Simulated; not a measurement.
# Photoemission of the MXene Ti3C2 with Cl ends, part 2 of 2

Aim: core-level components, unfolded bands and work function of the MXene Ti3C2 with Cl ends.

DFT, PBE, plane-wave PAW, default files, scalar-relativistic.

So far, work function, upper face (eV): step 2 (relaxation) 4.48.

In doubt: the core-hole state may not be the lowest (step 4), which bears on core levels.

### 3. Layer-resolved bands, DOS and potential (continued)

Window up to 1.7 eV. Shell moments, by row:

```csv
element,shell,occupied states an atom,centre of occupied part (eV),rms width of occupied part (eV),centre up to the window's top (eV),rms width up to the window's top (eV)
Cl,3s,1.88,-16.18,2.16,-16.07,2.537
Cl,3p,5.329,-4.977,1.416,-4.687,1.891
Ti,4s,0.5024,-9.375,4.208,-9.129,4.452
Ti,4p*,0.1725,-5.449,3.519,-4.154,4.083
Ti,3d,2.782,-3.761,2.925,-1.387,3.222
C,2s,1.343,-10.08,1.466,-10.03,1.658
C,2p,3.273,-3.483,1.291,-3.207,1.651
```

The spectra weight each projected shell by its atomic cross section (Dirac–Hartree–Slater) and angular factor, for linear light with the analyser at 54.7° from the polarisation. Broadening, on top of any smearing of the DOS itself: a Gaussian of 0.45 eV and a Lorentzian of 0.05 eV plus 0.03 times the binding energy (full widths), Fermi edge at 300 K. Each atom is damped by exp[−depth/(λ cos θ)], θ = 0° from the normal, λ from the universal curve. Curves are cut 10 eV under the photon energy, above any shell that the free atom's threshold puts out of reach, or at the lower edge of the window: 11.2 eV at 21.2 eV, 19.2 eV at 40.8 eV, 19.2 eV at 1486.7 eV, 19.2 eV at 5950 eV and 19.2 eV at 8047.8 eV. A star in tables and legends marks shells that hold the states left over by the projection (0.7 % of the filled ones), a stand-in for orbitals that the files don't project on. Dipole terms alone, which is rough above 3 keV; no background, satellites or final-state effects.

How the area divides among the shells (%):

```csv
shell,21.2 eV,40.8 eV,1486.7 eV,5950 eV,8047.8 eV
Cl 3s,0.0,3.6,43.5,69.3,73.2
Cl 3p,43.3,6.6,37.8,17.6,14.0
Ti 4s,0.1,0.4,3.1,6.2,6.9
Ti 3d,29.5,63.5,7.0,1.0,0.6
C 2s,2.0,5.5,7.7,5.6,5.1
C 2p,25.0,20.4,0.6,0.1,0.1
```

Cross sections used, in Mb an electron:

```csv
shell,21.2 eV,40.8 eV,1486.7 eV,5950 eV,8047.8 eV
Cl 3s,-,0.19,0.0012,4.5e-5,2.0e-5
Cl 3p,2.7,0.12,3.8e-4,4.0e-6,1.4e-6
Ti 4s,0.081,0.061,2.3e-4,1.0e-5,4.7e-6
Ti 3d,2.5,2.0,9.2e-5,3.0e-7,7.8e-8
C 2s,0.58,0.56,3.1e-4,5.1e-6,2.0e-6
C 2p,2.7,0.84,9.8e-6,4.0e-8,1.2e-8
```

Regions along c: top from 13.4 to 19.6 Å, middle from 9.8 to 13.4 Å.

States with weight above 0.08 nearest the zero at K of the zone, within the window kept, -7.1 to 2.0 eV (levels that the program groups as degenerate share a row):

```csv
E (eV),"weight, total","weight, top","weight, middle",spin
-2.70,2.00,0.38,1.23,down
-2.70,2.00,0.38,1.23,up
0.73,2.00,0.65,0.69,down
0.73,2.00,0.65,0.69,up
0.84,1.00,0.32,0.37,down
0.84,1.00,0.32,0.37,up
1.21,1.00,0.44,0.12,down
1.21,1.00,0.44,0.12,up
1.34,2.00,0.81,0.38,down
1.34,2.00,0.81,0.38,up
```

States with weight above 0.08 nearest the zero at Γ of the zone, within the window kept, -7.1 to 2.0 eV (levels that the program groups as degenerate share a row):

```csv
E (eV),"weight, total","weight, top","weight, middle",spin
-1.60,2.00,0.62,0.76,down
-1.60,2.00,0.62,0.76,up
-0.15,2.00,0.49,1.02,down
-0.15,2.00,0.49,1.02,up
0.49,1.00,0.19,0.62,down
0.49,1.00,0.19,0.62,up
0.70,2.00,0.81,0.37,down
0.70,2.00,0.81,0.37,up
1.37,2.00,0.51,0.97,down
1.37,2.00,0.51,0.97,up
```

The largest force component on a free atom is 0.002 eV/Å, so the atoms are at rest for these settings too. The starting moments died away, so the state found is non-magnetic. At the Fermi level the DOS is 2.15 states/eV a cell, and on the broadened curves Ti 3d holds 86 % of the total there.

### 4. Core holes

System of this step: Ti3C2Cl2. The cell holds 28 atoms: 8 Cl, 12 Ti and 8 C. Its edges and angles: a = 6.380 Å, b = 6.380 Å, c = 23.200 Å, α = 90.0°, β = 90.0°, γ = 120.0°. It derives from Ti3C2. How the cell was made: MXene sheet; termination: Cl; lattice typed at the start. Regions: L1, 4 atoms (4 Cl); L2, 4 atoms (4 Ti); L3, 4 atoms (4 C); in, 8 atoms (4 Ti and 4 C); rest, 8 atoms (4 Ti and 4 Cl). Vacuum lies along c.

XPS shifts tell sites apart. Each chosen atom gets a core hole in a self-consistent pass of its own, in a cell repeated 2×2×1 to part the hole from its images.

Input file input.yaml:

```yaml
crystal:
  lattice:
    - [6.3797978014, 0.0, 0.0]
    - [-3.1898989007, 5.525066967, 0.0]
    - [0.0, 0.0, 23.2]
  atoms:
    - { symbol: Cl, position: [0.3333333333, 0.1666666667, 0.6722792388] }
    - { symbol: Cl, position: [0.3333333333, 0.6666666667, 0.6722792388] }
    - { symbol: Cl, position: [0.8333333333, 0.1666666667, 0.6722792388] }
    - { symbol: Cl, position: [0.8333333333, 0.6666666667, 0.6722792388] }
    - { symbol: Ti, position: [0.1666666667, 0.3333333333, 0.5987479232], spin: -0.6 }
    - { symbol: Ti, position: [0.1666666667, 0.8333333333, 0.5987479232], spin: -0.6 }
    - { symbol: Ti, position: [0.6666666667, 0.3333333333, 0.5987479232], spin: -0.6 }
    - { symbol: Ti, position: [0.6666666667, 0.8333333333, 0.5987479232], spin: -0.6 }
[... 16 atom lines left out ...]
    - { symbol: Cl, position: [0.3333333333, 0.1666666667, 0.3277207612] }
    - { symbol: Cl, position: [0.3333333333, 0.6666666667, 0.3277207612] }
    - { symbol: Cl, position: [0.8333333333, 0.1666666667, 0.3277207612] }
    - { symbol: Cl, position: [0.8333333333, 0.6666666667, 0.3277207612] }
magnetization:
  spin_polarized: true
kpoints:
  mp_grid: { grid: [6, 6, 1] }
scf:
  occupations: { method: fermi_dirac, width: 0.05 }
  n_extra_bands: 8
hamiltonian:
  xc: pbe
  pseudopotentials: { kind: paw }
output:
  forces: true
  write_potential: true
  volumetric_format: []
  core_levels:
    shells: { C: "1s", Ti: "2p", Cl: "2p" }
    counted_from: fermi_level
```

Started as:

```bash
dft run input.yaml --threads 4 --pin off --max-ram 12288MiB --backend cpu --events-out ev --progress --plain --runs-dir out
```

Run time: 5.5 min. Hardware: 4 threads of Arm Neoverse V1, shared host; peak memory 3.6 GiB; 22 min of CPU time.

This step gave:

* free energy: -40674.0445 eV
* energy at zero smearing: -40674.0088 eV
* smearing term TS: 0.07150 eV
* symmetry operations: 48

Levels are total-energy differences with one electron taken from the core. The electron goes to the Fermi level, so the difference is a binding energy from E_F. The hole's nearest image is 6.4 Å away.

```csv
atom,region,shell,level (eV),shift (eV),"potential at nucleus, shift (V)",j lines (eV),doubts
Cl1,layer 1,2p,199.38,-,+0.00,200.47 / 198.84,seeded moment not kept
Ti5,layer 2,2p,454.67,+0.19,+0.61,458.41 / 452.80,-
C9,layer 3,1s,281.60,-,+0.00,-,seeded moment not kept
Ti13,inner group,2p,454.48,+0.00,+0.00,458.22 / 452.60,seeded moment not kept
```

Levels of p, d and f shells are means over their two j lines, weighted by degeneracy; the splitting comes from the atom's own solve. Shifts count from the last listed atom of each element. A higher potential at the nucleus binds core electrons more tightly, so that column is a rough initial-state shift.

The intensity has structure finer than the step of the table below, so its rows give means over 0.5 eV, whole bins alone (the curve runs from 451 to 460 eV). Peaks (eV: height): 452.69: 100, 458.33: 50.

The Ti 2p lines of the listed atoms alone (other atoms of the cell aren't counted), as Gaussians 0.5 eV wide, no depth weighting. Intensity against Ti 2p level; means over each step:

```csv
Ti 2p level (eV),intensity (%)
451.5,0.00192
452.0,3.16
452.5,65.7
453.0,48.3
453.5,1.08
454.0,2.4e-4
454.5,0
455.0,0
455.5,0
456.0,0
456.5,0
457.0,0
457.5,0.448
458.0,22.7
458.5,34.1
459.0,1.87
459.5,0.00125
```

The starting moments have collapsed: the run ends non-magnetic.

### 5. Maps in the surface zone

System of this step: Ti3C2Cl2. The cell holds 7 atoms: 2 Cl, 3 Ti and 2 C. Its edges and angles: a = 3.190 Å, b = 3.190 Å, c = 23.200 Å, α = 90.0°, β = 90.0°, γ = 120.0°. It derives from Ti3C2. How the cell was made: MXene sheet; termination: Cl; lattice typed at the start. Regions: L1, 1 atom (1 Cl); L2, 1 atom (1 Ti); L3, 1 atom (1 C); in, 2 atoms (1 Ti and 1 C); rest, 2 atoms (1 Ti and 1 Cl). Vacuum lies along c.

Analysers record intensity over the zone at fixed energy, so the same weights are taken on a square grid of wave vectors.

Input file input.yaml:

```yaml
crystal:
  lattice:
    - [3.1898989007, 0.0, 0.0]
    - [-1.5949494504, 2.7625334835, 0.0]
    - [0.0, 0.0, 23.2]
  atoms:
    - { symbol: Cl, position: [0.6666666667, 0.3333333333, 0.6722792388] }
    - { symbol: Ti, position: [0.3333333333, 0.6666666667, 0.5987479232], spin: -0.6 }
    - { symbol: C, position: [0.0, 0.0, 0.55446171] }
    - { symbol: Ti, position: [0.6666666667, 0.3333333333, 0.5], spin: -0.6 }
    - { symbol: C, position: [0.3333333333, 0.6666666667, 0.44553829] }
    - { symbol: Ti, position: [0.0, 0.0, 0.4012520768], spin: -0.6 }
    - { symbol: Cl, position: [0.6666666667, 0.3333333333, 0.3277207612] }
magnetization:
  spin_polarized: true
kpoints:
  mp_grid: { grid: [12, 12, 1] }
scf:
  occupations: { method: fermi_dirac, width: 0.05 }
  n_extra_bands: 7
hamiltonian:
  xc: pbe
  pseudopotentials: { kind: paw }
output:
  forces: true
  write_potential: true
  volumetric_format: []
  eigenstates:
    kpoints:
      - [0.2511599, -0.2740945, 0.0]
      - [0.3447649, -0.320897, 0.0]
      - [0.43837, -0.3676995, 0.0]
      - [-0.468025, -0.414502, 0.0]
      - [-0.37442, -0.4613045, 0.0]
      - [-0.280815, 0.491893, 0.0]
      # [... 83 more points ...]
      - [-0.093605, 0.0468025, 0.0]
      - [0.0, 0.0, 0.0]
    e_range: [-3.0, 1.5]
    unfold:
      supercell_matrix: [[1, 0, 0], [0, 1, 0], [0, 0, 1]]
      layers:
        axis: 3
        edges: [0.155307, 0.423395, 0.423495, 0.576504, 0.576604, 0.844693]
```

Elapsed: 22 s, on 4 threads; peak memory 0.98 GiB.

This step gave:

* free energy: -10168.5111 eV
* energy at zero smearing: -10168.5022 eV
* smearing term TS: 0.01787 eV
* symmetry operations: 12

A(k, E = +0.00 eV), top over kx and ky. Zero: Fermi level; centre [0, 0, 0]; axes [1, 0, 0], [0, 1, 0].

Ten even steps from '0' (0.04 eV⁻¹) to '9' (2.03 eV⁻¹):
```
10000330003300001
22115210001251122
54751200000215745
11002310001320011
10000261016200001
20000153135100002
60000125352100006
55111126762111155
41294457675449214
55111126762111155
60000125352100006
20000153135100002
10000261016200001
11002310001320011
54751200000215745
22115210001251122
10000330003300001
```
Columns: kx (Å⁻¹) from -1.48 to 1.48; rows upwards: ky (Å⁻¹) from -1.48 to 1.48.

A(k, E = -0.50 eV), top over kx and ky. Zero: Fermi level; centre [0, 0, 0]; axes [1, 0, 0], [0, 1, 0].

Values in eV⁻¹, 12 rows by 16 columns, each cell a mean:
```
0.25 0.19 0.26 0.33 0.42 0.50 0.53 0.12 0.12 0.53 0.50 0.42 0.33 0.26 0.19 0.25
0.80 0.72 0.51 0.34 0.16 0.42 0.57 0.07 0.07 0.57 0.42 0.16 0.34 0.51 0.72 0.80
0.34 0.27 0.30 0.50 0.31 0.49 0.55 0.10 0.10 0.55 0.49 0.31 0.50 0.30 0.27 0.34
0.33 0.11 0.06 0.08 0.28 0.68 0.67 0.27 0.27 0.67 0.68 0.28 0.08 0.06 0.11 0.33
0.42 0.46 0.13 0.10 0.13 0.34 0.70 0.73 0.73 0.70 0.34 0.13 0.10 0.13 0.46 0.42
0.19 0.21 0.49 0.44 0.47 0.59 0.63 0.61 0.61 0.63 0.59 0.47 0.44 0.49 0.21 0.19
0.19 0.21 0.49 0.44 0.47 0.59 0.63 0.61 0.61 0.63 0.59 0.47 0.44 0.49 0.21 0.19
0.42 0.46 0.13 0.10 0.13 0.34 0.70 0.73 0.73 0.70 0.34 0.13 0.10 0.13 0.46 0.42
0.33 0.11 0.06 0.08 0.28 0.68 0.67 0.27 0.27 0.67 0.68 0.28 0.08 0.06 0.11 0.33
0.34 0.27 0.30 0.50 0.31 0.49 0.55 0.10 0.10 0.55 0.49 0.31 0.50 0.30 0.27 0.34
0.80 0.72 0.51 0.34 0.16 0.42 0.57 0.07 0.07 0.57 0.42 0.16 0.34 0.51 0.72 0.80
0.25 0.19 0.26 0.33 0.42 0.50 0.53 0.12 0.12 0.53 0.50 0.42 0.33 0.26 0.19 0.25
```
Columns: kx (Å⁻¹) from -1.48 to 1.48; rows upwards: ky (Å⁻¹) from -1.48 to 1.48.

In the map at +0.00 eV the intensity peaks 0.92 Å⁻¹ from the map's centre (the map runs past the first zone), and 30 % of the points pass 30 % of that peak; the grid step of 0.18 Å⁻¹ is coarse against sharp contours.

### 6. Another try

In this try the input is made faulty on purpose, to show what that does.

This step: DFT, PBE, plane-wave PAW, default files, scalar-relativistic; changed: magnetization = {"spin_polarized": true, "spin_orbit": true}, hamiltonian.pseudopotentials = {"kind": "nc"}, scf.max_iter = 80.

input.yaml, the sections that differ from step 5:

```yaml
magnetization:
  spin_polarized: true
  spin_orbit: true
scf:
  occupations: { method: fermi_dirac, width: 0.05 }
  n_extra_bands: 8
  max_iter: 80
hamiltonian:
  xc: pbe
  pseudopotentials: { kind: nc }
output:
  forces: true
  write_potential: true
  volumetric_format: []
  dos:
    projected: true
    de: 0.05
    e_range: [-30, 12]
    method: { smearing: { sigma: 0.15, scheme: gaussian } }
# crystal, kpoints: as in step 5
```

Run time: 0.02 s. Hardware: 4 threads; peak memory 0.039 GiB.

The program refused the input before any cycle.

The program's message: “Error: 2 input errors — fix all and re-run”

The change that led to it: magnetization and hamiltonian.pseudopotentials = {"kind": "nc"}.

### 7. Outcome

```yaml
work_function: 4.48 eV
ti_core_shifts_among_the_listed_atoms_from_the_last_listed_one: +0.00 to +0.19 eV
```

The Fermi level of the MXene Ti3C2 with Cl ends lies 4.48 eV below the vacuum. Core shifts: Ti +0.00 to +0.19 eV. Among the sites run, the most bound Ti 2p level is that of Ti5 (layer 2), bonded to 3 Cl and 3 C; the least bound, 0.19 eV shallower, that of Ti13 (inner group), bonded to 6 C. That is the order that electronegative neighbours give as a rule, though screening of the hole enters too. At 21.2 eV the valence spectrum has its highest listed peaks within 10.8 eV at 2.9 eV (mixed, C 2p leading), 3.8 eV (mixed, Cl 3p leading) and 5.5 eV (Cl 3p). At 1486.7 eV the valence spectrum has its highest listed peaks within 13 eV at 2.9 eV (Cl 3p), 4.0 eV (Cl 3p), 5.5 eV (Cl 3p) and 10.3 eV (C 2s), and the deeper Cl 3s line at 16.5 eV is higher still. The shell named is the one with most of the intensity, cross sections included, not always the one with most states there. In the main run, from 1486.7 eV towards hard X-rays the Cl 3s share grows by 30 points, as its cross section falls more slowly with photon energy than those of the shells it gains on. Small or evenly spaced maxima in the DOS and spectra can be ripples of the k-mesh.

[Logs are printed without paths, hosts, clocks, repeated set-up lines and the standing remarks that a program may print on its own settings, such as how far it seeks lower states.]

[Hosts, paths, dates, database ids (printed as entryN), source tags and the programs' standing remarks are cut or masked in the printed files.]

[Maps of the electrostatic potential energy from the program leave out the sawtooth potential of an applied field or a dipole correction, so their vacuum need not be flat; work functions include it.]
